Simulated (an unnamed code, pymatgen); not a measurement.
# CoAgS2: calculated diffraction lines

Space group P6_3/mmc (no. 194), a = 3.3735 Å, c = 14.1525 Å.

| site | atom | x | y | z |
| --- | --- | --- | --- | --- |
| 2c | Ag | 1/3 | 2/3 | 1/4 |
| 2a | Co | 0 | 0 | 0 |
| 4f | S | 1/3 | 2/3 | 0.0801 |

A made-up structure: cell and coordinates come from a PBE relaxation of a made-up starting structure.

Predict the lines for Co Kα (mean) X-rays, λ = 1.79026 Å, 10° to 110° (lines of intensity 2 or more), with no thermal factor.

```
 2θ (°)   d (Å)      I     hkl
 29.310  3.5381   39.7     004
 35.684  2.9215    2.5     100
 36.462  2.8612  100.0     101
 38.717  2.7004   54.8     102
 42.248  2.4838    7.0     103
 44.604  2.3588    7.9     006
 52.249  2.0329   38.0     105
 58.384  1.8353   35.7     106
 60.794  1.7691    4.2     008
 64.104  1.6867   33.7     110
 65.152  1.6625   15.8     107
 72.017  1.5226   18.4     114
 76.055  1.4530   11.2     201
 77.468  1.4306    7.0     202
 81.448  1.3720    8.1     116
 87.193  1.2981    8.9     205
 89.303  1.2737    5.8  1 0 10
 92.237  1.2419   10.5     206
 94.319  1.2208    8.1     118
 98.224  1.1840    6.3     207
 98.750  1.1794    4.1  0 0 12
 98.966  1.1775    8.2  1 0 11
108.800  1.1009   13.4     211
```

The strongest lines are 101 at 36.46°, 102 at 38.72° and 004 at 29.31°. These are simulated lines (pymatgen; kinematic powder X-ray diffraction, neutral independent atoms without anomalous dispersion, Lorentz-polarisation factor of an unpolarised beam without monochromator).

Intensity goes as |F|² × multiplicity × Lorentz-polarisation factor, with F = Σ f exp(−B s²) × Σ exp 2πi(hx + ky + lz) over the elements, s = sin θ/λ (f in electrons):

| hkl | s (Å⁻¹) | Ag: f·T × phase sum | Co: f·T × phase sum | S: f·T × phase sum | abs F | m | LP | I |
| --- | --- | --- | --- | --- | --- | --- | --- | --- |
| 101 | 0.175 | 39.70 × (-1.73) | 22.01 × (0.00) | 11.83 × (-1.67) | 88.5 | 12 | 17.7 | 100.0 |
| 100 | 0.171 | 39.91 × (-1.00) | 22.14 × (2.00) | 11.93 × (-2.00) | 19.5 | 6 | 18.6 | 2.5 |
| 102 | 0.185 | 39.07 × (1.00) | 21.64 × (2.00) | 11.52 × (-1.07) | 70.0 | 12 | 15.5 | 54.8 |

For 101, |F| is 52 % of what all atoms in phase would give; for 100 it is 11 %.

Q: Which lines appear with neutrons of λ = 2.52 Å between 10° and 120°, and how strong are they (lines of intensity 0.5 or more; isotropic B of 0.6 Å² (Ag), 0.72 Å² (Co) and 0.88 Å² (S))?

```csv
2θ (°),d (Å),I,hkl
41.724,3.5381,15.8,004
51.098,2.9215,10.1,100
52.256,2.8612,100.0,101
55.627,2.7004,24.8,102
64.577,2.3588,17.2,006
76.604,2.0329,63.1,105
86.716,1.8353,57.8,106
90.835,1.7691,3.2,008
96.663,1.6867,76.0,110
98.557,1.6625,36.9,107
111.695,1.5226,26.7,114
112.742,1.5133,1.1,108
119.212,1.4608,4.0,200
```

The strongest lines are 101 at 52.26°, 110 at 96.66° and 105 at 76.60°. Calculated with pymatgen: kinematic powder neutron diffraction, constant wavelength, bound coherent scattering lengths of natural elements, Lorentz factor 1/(sin² θ cos θ), nuclear scattering alone.

Scattering powers: Ag Z = 47, b = 5.922 fm, Co Z = 27, b = 2.49 fm and S Z = 16, b = 2.847 fm.

Wall times of the underlying runs (CoAgS2), all on 4 threads of AMD EPYC 9B45 (Zen 5), shared host:

| program | run | level | atoms | k-mesh | cutoff | wall time |
| --- | --- | --- | --- | --- | --- | --- |
| pymatgen | X-ray powder pattern | – | – | – | – | 0.81 s |
| pymatgen | neutron powder pattern | – | – | – | – | 0.98 s |
| unnamed code | cell relaxation | PBE, spin-polarised | 8 | 9×9×2 | 420 eV | 19 s |

[Logs are printed without paths, hosts, clocks, repeated set-up lines and the standing remarks that a program may print on its own settings, such as how far it seeks lower states.]

[A formula made up here can match a known compound.]
